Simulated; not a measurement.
## TiSe2 (1H sheet): how robust is the cRPA U?

What does U in TiSe2 (1H sheet) depend on besides the window?

Method: constrained RPA on PBE, plane waves, PAW.

Most raw output is cut from this account.

## (1) Set-up

The cell holds 3 atoms: 1 Ti and 2 Se. Its edges and angles: a = 3.493 Å, b = 3.493 Å, c = 30.368 Å, α = 90.0°, β = 90.0°, γ = 120.0°. Vacuum lies along c.

The structure was relaxed with PBE. The structure was generated from a model, not taken from a measurement. The runs that relaxed it are not among those shown. The program's search for lower electronic states was switched off, so nothing shows that the state found is the lowest. The default PAW set here is soft_2. Its files were made with PBE. The Coulomb interaction is cut off across the vacuum.

## (2) Base: Ti d, bands c1 to c5, 6×6×1 mesh, medium accuracy

Constrained RPA screens the interaction with every transition except those inside the target bands, which a later many-body model would treat itself.

File input.yaml:

```yaml
crystal:
  lattice:
    - [-3.02516119, 1.74657763, 0.0]
    - [0.0, -3.49315525, 0.0]
    - [0.0, 0.0, 30.36808379]
  atoms:
    - { symbol: Ti, position: [0.0, 0.0, 0.3120989803] }
    - { symbol: Se, position: [0.3333333333, 0.6666666667, 0.3654048263] }
    - { symbol: Se, position: [0.3333333333, 0.6666666667, 0.2587931343] }
  periodic: [true, true, false]
kpoints:
  mp_grid: { grid: [12, 12, 1] }
hamiltonian:
  xc: pbe
scf:
  occupations: { method: gaussian, width: 0.08 }
  n_extra_bands: 19
  max_iter: 150
  lower_state_search: "off"
output:
  crpa:
    kmesh: [6, 6, 1]
    target_bands: [c1, c5]
    projections: [{ species: Ti, l: d, shell: 3 }]
  local_orbitals:
    kmesh: [12, 12, 1]
    orbitals: [{ species: Ti, l: d, shell: 3 }]
    window: { bands: [c1, c5] }
    seedname: lo
```

Run with:

```console
dft run input.yaml --threads 8 --pin off --max-ram 14745MiB --backend cpu --events-out ev --progress --plain --runs-dir out
```

Elapsed: 2.3 min, on 8 threads of Arm Neoverse V2, shared host; peak memory 2.9 GiB; 17 min of CPU time.

Numbers from this step:

* U: 2.014 eV
* U prime (inter-orbital): 1.461 eV
* J: 0.2546 eV
* bare V: 12.20 eV
* bare J: 0.3850 eV
* stated bound on U: 0.003241 eV
* U over bare V: 0.1650
* electrons in the window: 0
* head of the constrained inverse dielectric matrix: 0.4124
* least eigenvalue of the projection's overlap: 0.4264
* target functions: 5
* bands in the sums: 54
* r.m.s. miss of the model bands: 0.001222 eV
* width of the target bands: 3.391 eV
* weight of the projected orbitals in the window: 0.6829

On the Ti d shell, screening brings the on-site interaction from 12.2 eV down to U = 2.01 eV.

## (3) Changed: 9×9×1 mesh

Edit input.yaml of step 2 so:

```diff
@@ -21,9 +21,4 @@
   crpa:
-    kmesh: [6, 6, 1]
+    kmesh: [9, 9, 1]
     target_bands: [c1, c5]
     projections: [{ species: Ti, l: d, shell: 3 }]
-  local_orbitals:
-    kmesh: [12, 12, 1]
-    orbitals: [{ species: Ti, l: d, shell: 3 }]
-    window: { bands: [c1, c5] }
-    seedname: lo
```

Elapsed: 7.3 min, on 8 threads; peak memory 3.2 GiB; 55 min of CPU time.

This step gave:

```yaml
u: 2.073 eV
u_prime_inter_orbital: 1.521 eV
j: 0.2543 eV
bare_v: 12.17 eV
bare_j: 0.3847 eV
stated_bound_on_u: 0.003304 eV
u_over_bare_v: 0.1703
electrons_in_the_window: 0
head_of_the_constrained_inverse_dielectric_matrix: 0.4383
least_eigenvalue_of_the_projection_s_overlap: 0.4264
target_functions: 5
bands_in_the_sums: 54
width_of_the_target_bands: 3.391 eV
weight_of_the_projected_orbitals_in_the_window: 0.6829
```

On the Ti d shell, screening brings the on-site interaction from 12.2 eV down to U = 2.07 eV.

## (4) Changed: 3×3×1 mesh

Edit input.yaml of step 3 so:

```diff
@@ -21,3 +21,3 @@
   crpa:
-    kmesh: [9, 9, 1]
+    kmesh: [3, 3, 1]
     target_bands: [c1, c5]
```

The job ended after 32 s (8 threads; peak memory 2.7 GiB).

This step gave:

* U: 1.853 eV
* U prime (inter-orbital): 1.309 eV
* J: 0.2458 eV
* bare V: 12.24 eV
* bare J: 0.3787 eV
* stated bound on U: 0.003567 eV
* U over bare V: 0.1514
* electrons in the window: 0
* head of the constrained inverse dielectric matrix: 0.3803
* least eigenvalue of the projection's overlap: 0.4264
* target functions: 5
* bands in the sums: 54
* width of the target bands: 3.391 eV
* weight of the projected orbitals in the window: 0.6829

On the Ti d shell, screening brings the on-site interaction from 12.2 eV down to U = 1.85 eV.

## (5) Changed: smooth pair densities

Edit input.yaml of step 4 so:

```diff
@@ -21,4 +21,5 @@
   crpa:
-    kmesh: [3, 3, 1]
+    kmesh: [6, 6, 1]
     target_bands: [c1, c5]
     projections: [{ species: Ti, l: d, shell: 3 }]
+    pair_densities: pseudo
```

The job ended after 2 min (8 threads; peak memory 2.6 GiB; 16 min of CPU time).

This step gave:

- U: 2.023 eV
- U prime (inter-orbital): 1.460 eV
- J: 0.2591 eV
- bare V: 12.20 eV
- bare J: 0.3850 eV
- stated bound on U: 0.002308 eV
- U over bare V: 0.1657
- electrons in the window: 0
- head of the constrained inverse dielectric matrix: 0.4124
- least eigenvalue of the projection's overlap: 0.4264
- target functions: 5
- bands in the sums: 54
- width of the target bands: 3.391 eV
- weight of the projected orbitals in the window: 0.6829

On the Ti d shell, screening brings the on-site interaction from 12.2 eV down to U = 2.02 eV.

## (6) Changed: sums over states

Edit input.yaml of step 5 so:

```diff
@@ -24,2 +24,4 @@
     projections: [{ species: Ti, l: d, shell: 3 }]
-    pair_densities: pseudo
+    accuracy: sum_over_states
+    n_empty_bands: 88
+    ecut_chi: 70
```

Run time: 15 s. Hardware: 8 threads; peak memory 1.9 GiB; 1.8 min of CPU time.

This variant gives U = 2.13 eV against 2.01 eV. It is a finite sum over empty states with no bound on its error and stays out of the table below.

## (7) Changed: a keyword of another program

Edit input.yaml of step 6 so:

```diff
@@ -24,4 +24,2 @@
     projections: [{ species: Ti, l: d, shell: 3 }]
-    accuracy: sum_over_states
-    n_empty_bands: 88
-    ecut_chi: 70
+    NCRPA_BANDS: 1
```

The job ended after 0.02 s (8 threads; peak memory 0.023 GiB).

The program refused the input before any cycle.

The program's message: “Error: YAML parse error: error: line 25 column 5: unknown field `NCRPA_BANDS`, expected one of accuracy, bounded_pairs, pair_densities, n_empty_bands, n_guard_bands, ecut_chi, kmesh, target_bands, pro …”

The fault put into this input: a keyword of another program.

## (8) Changed: PBEsol

This step: constrained RPA on PBEsol, plane waves, PAW.

Edit input.yaml of step 7 so:

```diff
@@ -13,3 +13,3 @@
 hamiltonian:
-  xc: pbe
+  xc: pbesol
 scf:
@@ -24,2 +24 @@
     projections: [{ species: Ti, l: d, shell: 3 }]
-    NCRPA_BANDS: 1
```

Run time: 2.2 min. Hardware: 8 threads; peak memory 2.9 GiB.

Numbers from this step:

- U: 1.951 eV
- U prime (inter-orbital): 1.404 eV
- J: 0.2519 eV
- bare V: 12.13 eV
- bare J: 0.3818 eV
- stated bound on U: 0.003076 eV
- U over bare V: 0.1608
- electrons in the window: 0
- head of the constrained inverse dielectric matrix: 0.3958
- least eigenvalue of the projection's overlap: 0.4230
- target functions: 5
- bands in the sums: 54
- width of the target bands: 3.467 eV
- weight of the projected orbitals in the window: 0.6818

On the Ti d shell, screening brings the on-site interaction from 12.1 eV down to U = 1.95 eV.

## (9) Changed: strain -1.5%

This step: constrained RPA on PBE, plane waves, PAW.

The cell differs from the one that the last finished run ended in (a 3.493 → 3.441 Å, b 3.493 → 3.441 Å).

Edit input.yaml of step 8 so:

```diff
@@ -2,4 +2,4 @@
   lattice:
-    - [-3.02516119, 1.74657763, 0.0]
-    - [0.0, -3.49315525, 0.0]
+    - [-2.9797837721, 1.7203789656, 0.0]
+    - [0.0, -3.4407579212, 0.0]
     - [0.0, 0.0, 30.36808379]
@@ -13,3 +13,3 @@
 hamiltonian:
-  xc: pbesol
+  xc: pbe
 scf:
@@ -24 +24,6 @@
     projections: [{ species: Ti, l: d, shell: 3 }]
+  local_orbitals:
+    kmesh: [12, 12, 1]
+    orbitals: [{ species: Ti, l: d, shell: 3 }]
+    window: { bands: [c1, c5] }
+    seedname: lo
```

The job ended after 2 min (8 threads; peak memory 2.9 GiB; 15 min of CPU time).

This step gave:

| Property | Result |
| --- | --- |
| U | 1.891 eV |
| U prime (inter-orbital) | 1.347 eV |
| J | 0.2511 eV |
| bare V | 12.08 eV |
| bare J | 0.3794 eV |
| stated bound on U | 0.002872 eV |
| U over bare V | 0.1566 |
| electrons in the window | 0 |
| head of the constrained inverse dielectric matrix | 0.3738 |
| least eigenvalue of the projection's overlap | 0.4122 |
| target functions | 5 |
| bands in the sums | 54 |
| r.m.s. miss of the model bands | 0.001668 eV |
| width of the target bands | 3.615 eV |
| weight of the projected orbitals in the window | 0.6765 |

On the Ti d shell, screening brings the on-site interaction from 12.1 eV down to U = 1.89 eV.

## (10) Side by side

Times are wall times on 8 threads of Arm Neoverse V2, shared host, good to a factor of about two.

| run | bare V (eV) | U (eV) | J (eV) | bound on U (eV) | width (eV) | time |
| --- | --- | --- | --- | --- | --- | --- |
| target window | 12.20 | 2.014 | 0.255 | 0.0032 | 3.39 | 2.3 min |
| 9×9×1 mesh | 12.17 | 2.073 | 0.254 | 0.0033 | 3.39 | 7.3 min |
| 3×3×1 mesh | 12.24 | 1.853 | 0.246 | 0.0036 | 3.39 | 32 s |
| smooth pair densities | 12.20 | 2.023 | 0.259 | 0.0023 | 3.39 | 2 min |
| PBEsol | 12.13 | 1.951 | 0.252 | 0.0031 | 3.47 | 2.2 min |
| strain -1.5% | 12.08 | 1.891 | 0.251 | 0.0029 | 3.62 | 2 min |

## (11) Results

```json
{"target window": "U 2.01 eV, J 0.25 eV", "9×9×1 mesh": "U 2.07 eV, J 0.25 eV", "3×3×1 mesh": "U 1.85 eV, J 0.25 eV", "smooth pair densities": "U 2.02 eV, J 0.26 eV", "PBEsol": "U 1.95 eV, J 0.25 eV", "strain -1.5%": "U 1.89 eV, J 0.25 eV"}
```

In words: 9×9×1 mesh moves U by +0.06 eV at 3.2 times the time. 3×3×1 mesh moves U by −0.16 eV at 0.23 times the time. Smooth pair densities moves U by +0.01 eV. PBEsol moves U by −0.06 eV. Strain -1.5% moves U by −0.12 eV. The printed bound covers the solver alone, not the mesh. The parent state is non-magnetic and the interaction static (zero frequency); U depends on the window and the orbitals, so it belongs to this model alone.

[Paths, hosts, dates, memory and timing lines, banners, echoed tables and standing remarks are left out of the program output.]

[Logs are printed without paths, hosts, clocks, repeated set-up lines and the standing remarks that a program may print on its own settings, such as how far it seeks lower states.]

[Runs of the session that timed out or met a known fault of the program may be left out.]

[Hosts, paths, dates, database ids (printed as entryN), source tags and the programs' standing remarks are cut or masked in the printed files.]
